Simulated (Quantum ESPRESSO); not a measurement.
# Angle-resolved view of the (110) face of bcc Ta (8-atom slab), part 4 of 5

Wanted: the bands by layer, the work function or ionisation potential, and valence spectra of the (110) face of bcc Ta (8-atom slab). Spin–orbit coupling is left out of the bands unless a step names it.

Quantum ESPRESSO 7.5; DFT, PBEsol, plane waves, ultrasoft GBRV pseudopotentials, scalar-relativistic.

So far, work function, upper face (eV): step 4 (planar potential and vacuum level) 4.83.

**5. Projected DOS and spectra (continued)**

How the area divides among the shells (%):

```tsv
shell	21.2 eV	60 eV	250 eV	1486.7 eV	5414.7 eV
Ta 6p	1.9	0.6	6.3	1.7	3.7
Ta 5d	98.1	99.1	68.8	95.7	90.0
Ta 6s	0.0	0.4	24.9	2.6	6.3
```

Cross sections used, in Mb an electron:

```tsv
shell	21.2 eV	60 eV	250 eV	1486.7 eV	5414.7 eV
Ta 6p	0.22	0.013	8.6e-4	8.8e-5	8.2e-6
Ta 5d	5.2	0.43	0.0054	0.0012	5.2e-5
Ta 6s	0.025	0.013	0.0031	2.3e-4	2.4e-5
```

At the Fermi level the DOS is 9.79 states/eV a cell, and on the broadened curves Ta 5d holds 78 % of the total there.

**6. Bands by layer**

The bands are solved at chosen points on the fixed potential, and their plane-wave coefficients give each state's share by layer.

Contents of bands.in:

```
&control
  calculation = 'bands'
  prefix = 'pes'
  outdir = './tmp'
  pseudo_dir = './pp'
  verbosity = 'high'
/
&system
  ibrav = 0
  nat = 8
  ntyp = 1
  ecutwfc = 40.0
  ecutrho = 200.0
  occupations = 'smearing'
  nbnd = 61
  smearing = 'fd'
  degauss = 0.00367
/
&electrons
  conv_thr = 4.8e-08
  mixing_beta = 0.3
  electron_maxstep = 120
  mixing_mode = 'local-TF'
  diago_full_acc = .true.
/
ATOMIC_SPECIES
Ta 180.9479 ta_pbesol_v1.uspp.F.UPF
CELL_PARAMETERS angstrom
 3.302999780 0.000000000 0.000000000
 1.651499890 2.335574260 0.000000000
 0.000000000 0.000000000 30.349012310
ATOMIC_POSITIONS crystal
Ta 0.000000000 0.000000000 0.762599690
Ta 0.500000000 0.000000000 0.689913900
Ta 0.000000000 0.000000000 0.613996560
Ta 0.500000000 0.000000000 0.538478570
Ta 0.000000000 0.000000000 0.461521430
Ta 0.500000000 0.000000000 0.386003440
Ta 0.000000000 0.000000000 0.310086100
Ta 0.500000000 0.000000000 0.237400310
K_POINTS crystal
38
 0.50000000 0.00000000 0.00000000 1
 0.45000000 0.00000000 0.00000000 1
 0.40000000 0.00000000 0.00000000 1
 0.35000000 0.00000000 0.00000000 1
 0.30000000 0.00000000 0.00000000 1
 0.25000000 0.00000000 0.00000000 1
 ! [... 30 more points ...]
 0.44444444 -0.44444444 0.00000000 1
 0.47222222 -0.47222222 0.00000000 1
```

The run is started by

```
$ OMP_NUM_THREADS=1 mpirun -n 4 pw.x -nk 4 -in bands.in > bands.out
```

The program printed:

```text
[banner, memory and clock lines left out]
Program PWSCF v.7.5 starts

          URL

     Atomic positions and unit cell read from directory:
     ./tmp/pes.save/

     Message from routine setup:
     using ibrav=0 with symmetry is DISCOURAGED, use correct ibrav instead

     G-vector sticks info

     bravais-lattice index     =            0
     lattice parameter (alat)  =       6.2418  a.u.
     unit-cell volume          =    1579.9502 (a.u.)^3
     number of atoms/cell      =            8
     number of atomic types    =            1
     number of electrons       =       104.00
     number of Kohn-Sham states=           61
     kinetic-energy cutoff     =      40.0000  Ry
     charge density cutoff     =     200.0000  Ry
     Exchange-correlation= SLA  PW   PSX  PSC
                           (   1   4  10   8   0   0   0)

     celldm(1)=   6.241765  celldm(2)=   0.000000  celldm(3)=   0.000000
     celldm(4)=   0.000000  celldm(5)=   0.000000  celldm(6)=   0.000000

     crystal axes: (cart. coord. in units of alat)
               a(1) = (   1.000000   0.000000   0.000000 )
               a(2) = (   0.500000   0.707107   0.000000 )
               a(3) = (   0.000000   0.000000   9.188318 )

     reciprocal axes: (cart. coord. in units 2 pi/alat)
               b(1) = (  1.000000 -0.707107  0.000000 )
               b(2) = (  0.000000  1.414213  0.000000 )
               b(3) = (  0.000000  0.000000  0.108834 )

     PseudoPot. # 1 for Ta read from file:
     ./pp/ta_pbesol_v1.uspp.F.UPF
     Pseudo is Ultrasoft + core correction, Zval = 13.0
     Generated by new atomic code, or converted to UPF format
     Using radial grid of  921 points,  7 beta functions with:
                l(1) =   0
                l(2) =   0
                l(3) =   1
                l(4) =   1
                l(5) =   2
                l(6) =   2
                l(7) =   3
     Q(r) pseudized with  6 coefficients,  rinner =    1.300   1.300   1.300
                                                       1.300   1.300   1.300
                                                       1.300

     atomic species   valence    mass     pseudopotential
     Ta               13.00   180.94790     Ta( 1.00)

      8 Sym. Ops., with inversion, found ( 4 have fractional translation)

                                    s                        frac. trans.

      isym =  1     identity

 cryst.   s( 1) = (     1          0          0      )
                  (     0          1          0      )
                  (     0          0          1      )

 cart.    s( 1) = (  1.0000000  0.0000000  0.0000000 )
                  (  0.0000000  1.0000000  0.0000000 )
                  (  0.0000000  0.0000000  1.0000000 )

      isym =  2     180 deg rotation - cart. axis [0,0,1]

 cryst.   s( 2) = (    -1          0          0      )
                  (     0         -1          0      )
                  (     0          0          1      )

 cart.    s( 2) = ( -1.0000000 -0.0000000  0.0000000 )
                  (  0.0000000 -1.0000000  0.0000000 )
                  (  0.0000000  0.0000000  1.0000000 )

      isym =  3     180 deg rotation - cart. axis [0,1,0]

 cryst.   s( 3) = (    -1          0          0      )    f =(  0.5000000 )
                  (    -1          1          0      )       (  0.0000000 )
                  (     0          0         -1      )       (  0.0000000 )

 cart.    s( 3) = ( -1.0000000 -0.0000000  0.0000000 )    f =(  0.5000000 )
                  (  0.0000000  1.0000000  0.0000000 )       (  0.0000000 )
                  (  0.0000000  0.0000000 -1.0000000 )       (  0.0000000 )

      isym =  4     180 deg rotation - cart. axis [1,0,0]

 cryst.   s( 4) = (     1          0          0      )    f =( -0.5000000 )
                  (     1         -1          0      )       (  0.0000000 )
                  (     0          0         -1      )       (  0.0000000 )

 cart.    s( 4) = (  1.0000000  0.0000000  0.0000000 )    f =( -0.5000000 )
                  (  0.0000000 -1.0000000  0.0000000 )       (  0.0000000 )
                  (  0.0000000  0.0000000 -1.0000000 )       (  0.0000000 )

      isym =  5     inversion

 cryst.   s( 5) = (    -1          0          0      )    f =(  0.5000000 )
                  (     0         -1          0      )       (  0.0000000 )
                  (     0          0         -1      )       (  0.0000000 )

 cart.    s( 5) = ( -1.0000000 -0.0000000  0.0000000 )    f =(  0.5000000 )
                  (  0.0000000 -1.0000000  0.0000000 )       (  0.0000000 )
                  (  0.0000000  0.0000000 -1.0000000 )       (  0.0000000 )

      isym =  6     inv. 180 deg rotation - cart. axis [0,0,1]

 cryst.   s( 6) = (     1          0          0      )    f =( -0.5000000 )
                  (     0          1          0      )       (  0.0000000 )
                  (     0          0         -1      )       (  0.0000000 )

 cart.    s( 6) = (  1.0000000  0.0000000  0.0000000 )    f =( -0.5000000 )
                  (  0.0000000  1.0000000  0.0000000 )       (  0.0000000 )
                  (  0.0000000  0.0000000 -1.0000000 )       (  0.0000000 )

      isym =  7     inv. 180 deg rotation - cart. axis [0,1,0]

 cryst.   s( 7) = (     1          0          0      )
                  (     1         -1          0      )
                  (     0          0          1      )

 cart.    s( 7) = (  1.0000000  0.0000000  0.0000000 )
                  (  0.0000000 -1.0000000  0.0000000 )
                  (  0.0000000  0.0000000  1.0000000 )

      isym =  8     inv. 180 deg rotation - cart. axis [1,0,0]

 cryst.   s( 8) = (    -1          0          0      )
                  (    -1          1          0      )
                  (     0          0          1      )

 cart.    s( 8) = ( -1.0000000 -0.0000000  0.0000000 )
                  (  0.0000000  1.0000000  0.0000000 )
                  (  0.0000000  0.0000000  1.0000000 )

   Cartesian axes

     site n.     atom                  positions (alat units)
         1        Ta     tau(   1) = (   0.0000000   0.0000000   7.0070085  )
         2        Ta     tau(   2) = (   0.5000000   0.0000000   6.3391483  )
         3        Ta     tau(   3) = (   0.0000000   0.0000000   5.6415956  )
         4        Ta     tau(   4) = (   0.5000000   0.0000000   4.9477123  )
         5        Ta     tau(   5) = (   0.0000000   0.0000000   4.2406057  )
         6        Ta     tau(   6) = (   0.5000000   0.0000000   3.5467224  )
         7        Ta     tau(   7) = (   0.0000000   0.0000000   2.8491697  )
         8        Ta     tau(   8) = (   0.5000000   0.0000000   2.1813095  )

   Crystallographic axes

[...]
k(   38) = (   0.4722222  -0.4722222   0.0000000), wk =   0.0526316

     Dense  grid:    75351 G-vectors     FFT dimensions: (  30,  25, 270)

     Smooth grid:    53963 G-vectors     FFT dimensions: (  30,  24, 240)

     Dynamical RAM for                 wfc:       6.28 MB

     Dynamical RAM for     wfc (w. buffer):       6.28 MB

     Dynamical RAM for           str. fact:       1.15 MB

     Dynamical RAM for           local pot:       0.00 MB

     Dynamical RAM for          nlocal pot:      20.60 MB

     Dynamical RAM for                qrad:       2.12 MB

     Dynamical RAM for          rho,v,vnew:       8.08 MB

     Dynamical RAM for           G-vectors:       4.72 MB

     Dynamical RAM for          h,s,v(r/c):       0.68 MB

     Dynamical RAM for          <psi|beta>:       0.19 MB

     Dynamical RAM for                 psi:      12.57 MB

     Dynamical RAM for                hpsi:      12.57 MB

     Dynamical RAM for                spsi:      12.57 MB

     Dynamical RAM for      wfcinit/wfcrot:      12.65 MB

     Dynamical RAM for           addusdens:     104.34 MB

     The potential is recalculated from file :
     ./tmp/pes.save/charge-density

     negative rho (up, down):  7.649E-01 0.000E+00
     Starting wfcs are  104 randomized atomic wfcs

     Band Structure Calculation
     Davidson diagonalization with overlap

     Computing kpt #:     1  of    10 on this pool

     Computing kpt #:     2  of    10 on this pool

     Computing kpt #:     3  of    10 on this pool

     Computing kpt #:     4  of    10 on this pool

     Computing kpt #:     5  of    10 on this pool

     Computing kpt #:     6  of    10 on this pool
     c_bands:  1 eigenvalues not converged

     Computing kpt #:     7  of    10 on this pool

     Computing kpt #:     8  of    10 on this pool

     Computing kpt #:     9  of    10 on this pool

     Computing kpt #:    10  of    10 on this pool

     ethr =  4.62E-11,  avg # of iterations = 60.6

     End of band structure calculation

          k = 0.5000-0.3536 0.0000 (  6742 PWs)   bands (ev):

   -57.7866 -57.7866 -57.3504 -57.3504 -57.3357 -57.3357 -57.3332 -57.3332
   -24.8071 -24.8071 -24.6669 -24.6669 -24.5155 -24.5155 -24.4084 -24.4084
   -24.1477 -24.1477 -23.9727 -23.9727 -23.8261 -23.8261 -23.7687 -23.7687
   -23.6992 -23.6992 -23.4889 -23.4889 -23.4323 -23.4323 -23.3782 -23.3782
     5.2631   5.2631   5.5119   5.5119   5.9721   5.9721   6.4189   6.4189
     8.0902   8.0902   8.1709   8.1709   8.2537   8.2537   8.3064   8.3064
     9.2106   9.2106   9.7683   9.7683  10.5548  10.5548  11.1917  11.1917
    12.8528  12.8528  13.1384  13.1384  13.2846

          k = 0.4500-0.3182 0.0000 (  6736 PWs)   bands (ev):

   -57.7882 -57.7882 -57.3533 -57.3532 -57.3440 -57.3380 -57.3308 -57.3277
   -24.7895 -24.7890 -24.6581 -24.6538 -24.5094 -24.4888 -24.4097 -24.3710
   -24.1598 -24.1454 -23.9724 -23.9641 -23.8815 -23.7994 -23.7532 -23.7479
   -23.6926 -23.6919 -23.4977 -23.4838 -23.4328 -23.4308 -23.3790 -23.3771
     5.2418   5.2721   5.4589   5.5251   5.8675   5.9558   6.3217   6.6302
     8.1082   8.1209   8.1837   8.1899   8.2779   8.3204   8.3393   8.3472
     9.0840   9.2461   9.5788   9.8109  10.3085  10.5307  10.9204  11.0189
    12.7894  12.8106  13.0552  13.1354  13.2835

          k = 0.4000-0.2828 0.0000 (  6759 PWs)   bands (ev):

   -57.7926 -57.7926 -57.3625 -57.3611 -57.3526 -57.3422 -57.3296 -57.3233
   -24.7389 -24.7381 -24.6298 -24.6245 -24.4685 -24.4419 -24.3706 -24.3051
[...]
12.6560  12.6915  12.8667  13.0149  13.2559

          k = 0.3500-0.2475 0.0000 (  6755 PWs)   bands (ev):

[...]
12.4097  12.4142  12.6655  12.8633  13.1650

          k = 0.3000-0.2121 0.0000 (  6754 PWs)   bands (ev):

[...]
11.9959  11.9966  12.5986  12.7786  13.0378

          k = 0.2500-0.1768 0.0000 (  6769 PWs)   bands (ev):

[...]
11.5435  11.5486  12.5476  12.5963  12.7916

          k = 0.2000-0.1414 0.0000 (  6783 PWs)   bands (ev):

[...]
11.1145  11.1294  11.9163  12.3664  12.5699

          k = 0.1500-0.1061 0.0000 (  6788 PWs)   bands (ev):

[...]
10.7594  10.7839  11.3746  11.9855  12.4859

          k = 0.1000-0.0707 0.0000 (  6811 PWs)   bands (ev):

[...]
10.5722  10.7892  10.9784  11.6484  12.4553

          k = 0.0500-0.0354 0.0000 (  6833 PWs)   bands (ev):

[...]
10.7106  10.7766  11.1525  11.3976  12.3428

          k = 0.0000 0.0000 0.0000 (  6849 PWs)   bands (ev):

[...]
10.5836  10.8890  11.2961  11.2986  12.2678

          k = 0.0000 0.0707 0.0000 (  6839 PWs)   bands (ev):

[...]
10.5673  10.6971  10.9995  11.2548  12.2253

          k = 0.0000 0.1414 0.0000 (  6821 PWs)   bands (ev):

[...]
10.4331  10.4683  10.8185  11.1790  11.6561

          k = 0.0000 0.2121 0.0000 (  6833 PWs)   bands (ev):

[...]
10.6483  10.7106  10.9087  11.0247  11.3386

          k = 0.0000 0.2828 0.0000 (  6777 PWs)   bands (ev):

[...]
10.5144  10.8261  11.0049  11.0508  11.1141

          k = 0.0000 0.3536 0.0000 (  6769 PWs)   bands (ev):

[...]
10.8515  10.9803  11.1822  11.4150  11.4923

          k = 0.0000 0.4243 0.0000 (  6751 PWs)   bands (ev):

[...]
k = 0.0000 0.4950 0.0000 (  6721 PWs)   bands (ev):

[...]
k = 0.0000 0.5657 0.0000 (  6679 PWs)   bands (ev):

[...]
k = 0.0000 0.6364 0.0000 (  6648 PWs)   bands (ev):

[...]
k = 0.0000 0.7071 0.0000 (  6662 PWs)   bands (ev):

[...]
k = 0.0278-0.0589 0.0000 (  6831 PWs)   bands (ev):

[...]
k = 0.0556-0.1179 0.0000 (  6815 PWs)   bands (ev):

[...]
k = 0.0833-0.1768 0.0000 (  6797 PWs)   bands (ev):

[...]
k = 0.1111-0.2357 0.0000 (  6803 PWs)   bands (ev):

[...]
k = 0.1389-0.2946 0.0000 (  6790 PWs)   bands (ev):

[...]
k = 0.1667-0.3536 0.0000 (  6767 PWs)   bands (ev):

[...]
k = 0.2778-0.5893 0.0000 (  6706 PWs)   bands (ev):

[...]
11.4428  11.7138  12.1620  12.2610  12.8299

          k = 0.3056-0.6482 0.0000 (  6711 PWs)   bands (ev):

[...]
11.7848  12.1149  12.4210  12.8267  13.3129

          k = 0.3333-0.7071 0.0000 (  6716 PWs)   bands (ev):

[...]
11.5315  12.3369  12.6572  13.1178  13.4236

          k = 0.3611-0.7660 0.0000 (  6726 PWs)   bands (ev):

[...]
11.3438  11.6966  12.1178  12.6201  13.2074

          k = 0.3889-0.8250 0.0000 (  6745 PWs)   bands (ev):

[...]
11.1166  11.2004  11.7757  12.2415  12.8998

          k = 0.4167-0.8839 0.0000 (  6753 PWs)   bands (ev):

[...]
11.2918  11.3538  11.9199  12.2784  12.8957

          k = 0.4444-0.9428 0.0000 (  6742 PWs)   bands (ev):

[...]
9.0325   9.4094   9.4177   9.5353   9.9247  10.2269  10.4650  10.6504
    11.7936  11.8247  12.3026  12.6089  13.1041

          k = 0.4722-1.0017 0.0000 (  6740 PWs)   bands (ev):

   -57.7856 -57.7856 -57.3494 -57.3494 -57.3363 -57.3343 -57.3315 -57.3312
   -24.7981 -24.7980 -24.6596 -24.6586 -24.5089 -24.5046 -24.4031 -24.3981
   -24.1505 -24.1445 -23.9894 -23.9883 -23.8409 -23.8186 -23.7790 -23.7743
   -23.7088 -23.7076 -23.5154 -23.5060 -23.4501 -23.4498 -23.3930 -23.3929
     5.3465   5.3546   5.5877   5.6074   6.0496   6.0633   6.4675   6.5791
     8.0506   8.0677   8.1172   8.1606   8.2808   8.2979   8.4178   8.4658
     9.0944   9.3098   9.6319   9.7298  10.2893  10.5553  10.9019  11.0864
    12.3876  12.4046  12.7938  13.0395  13.3565

     XML data file, pseudopotentials, collected wavefunctions

                                        0.00s GPU  (     744 calls)
```

Wall time 2.7 min (4 MPI ranks of Intel Xeon at 2.50GHz (Skylake/Cascade Lake), shared host); 11 min of CPU time.

A(k,E), total over k along the path and E. Zero: Fermi level.

Ten even steps from '_' (0.0 eV⁻¹) to '@' (12.6 eV⁻¹), each cell a mean:
```
--____....::::::==--__....::____::..::::..--::....____::__::
::..____::==--==--==......::______========______......__::::
..::____--##@@%%**..::::::::..__..==@@@@==____::::--==::::..
----::--****++**%%==......::==__++**++++%%%%++----....==::--
::--##@@++====++++--::..::--==@@##++====**%%==--::....==--::
..--**%%++--::==++--::......==%%##==--------##--====++==--..
==##**--::::::::::::--::--++%%==::::::::======++::==++==++==
@@**--==------____::::--++%%======------__::==++##++==####@@
__________________--..______________________::----==++::____
__________________..::....__________________------##%%::____
__..::..__________==++==::..::::__________..::::%%##++--::__
--::..::________::::++====::..::::________::..----____++----
--::....::____..::__::**++--..__::..____::....--______..----
====....::..__--__....::--==--....::__..::......________--++
::--::....--==::..........::--..__..==--..__..____________::
____::____......__..________............__..::______________
____......__..__....__________::____..__....________________
______::__........____________..............________________
______....______..______________..______....________________
________..........______________..........__________________
________....__..__________________..____..__________________
__________::::..__________________..::::____________________
```
Columns: k along the path (Å⁻¹) from 0 to 5.91 (not evenly spaced); rows upwards: E (eV) from -7.7 to 1.61.

A(k,E), top over k along the path and E. Zero: Fermi level.

Values in eV⁻¹, 12 rows by 16 columns, each cell a mean:
```
0.67 0.14 1.14 1.22 1.64 0.68 0.50 0.42 0.45 1.16 1.18 1.10 0.55 0.46 0.37 0.76
0.90 0.27 1.39 2.25 1.96 0.96 0.58 0.83 0.32 1.74 2.12 0.98 0.74 1.49 1.47 0.80
0.95 2.40 2.00 1.61 1.97 0.82 0.63 1.31 2.50 1.86 1.71 2.25 1.31 0.77 1.25 0.92
1.99 1.89 1.03 0.79 1.02 0.95 1.04 2.14 1.61 0.82 0.92 1.34 1.33 1.31 1.37 1.69
0.54 0.42 0.70 0.54 0.20 0.74 0.47 0.39 0.57 0.71 0.40 0.44 1.81 1.67 1.54 0.83
0.24 0.39 0.03 0.03 0.19 1.17 0.60 0.33 0.28 0.03 0.03 0.36 1.00 2.23 1.45 0.36
1.06 0.62 0.34 0.03 0.60 1.28 1.83 0.88 0.68 0.11 0.07 0.62 0.94 0.21 0.70 1.20
1.22 0.61 0.66 0.58 0.59 0.57 0.92 1.13 0.48 0.69 0.64 0.48 0.34 0.02 0.03 0.97
0.07 0.63 0.39 0.68 0.42 0.21 0.04 0.22 0.55 0.52 0.58 0.40 0.09 0.01 0.01 0.03
0.01 0.24 0.34 0.33 0.37 0.03 0.01 0.01 0.34 0.32 0.33 0.45 0.01 0.01 0.01 0.01
0.01 0.05 0.47 0.39 0.30 0.01 0.01 0.01 0.18 0.45 0.40 0.18 0.01 0.00 0.00 0.01
0.00 0.01 0.29 0.49 0.09 0.00 0.00 0.00 0.02 0.42 0.46 0.03 0.00 0.00 0.00 0.00
```
Columns: k along the path (Å⁻¹) from 0 to 5.91 (not evenly spaced); rows upwards: E (eV) from -7.7 to 1.61.

(Part 4 of 5 ends here.)

[Logs are printed without paths, hosts, clocks, repeated set-up lines and the standing remarks that a program may print on its own settings, such as how far it seeks lower states.]

[Hosts, paths, dates, database ids (printed as entryN), source tags and the programs' standing remarks are cut or masked in the printed files.]

[Maps of the electrostatic potential energy from the unnamed code leave out the sawtooth potential of an applied field or a dipole correction, so their vacuum need not be flat; work functions include it.]
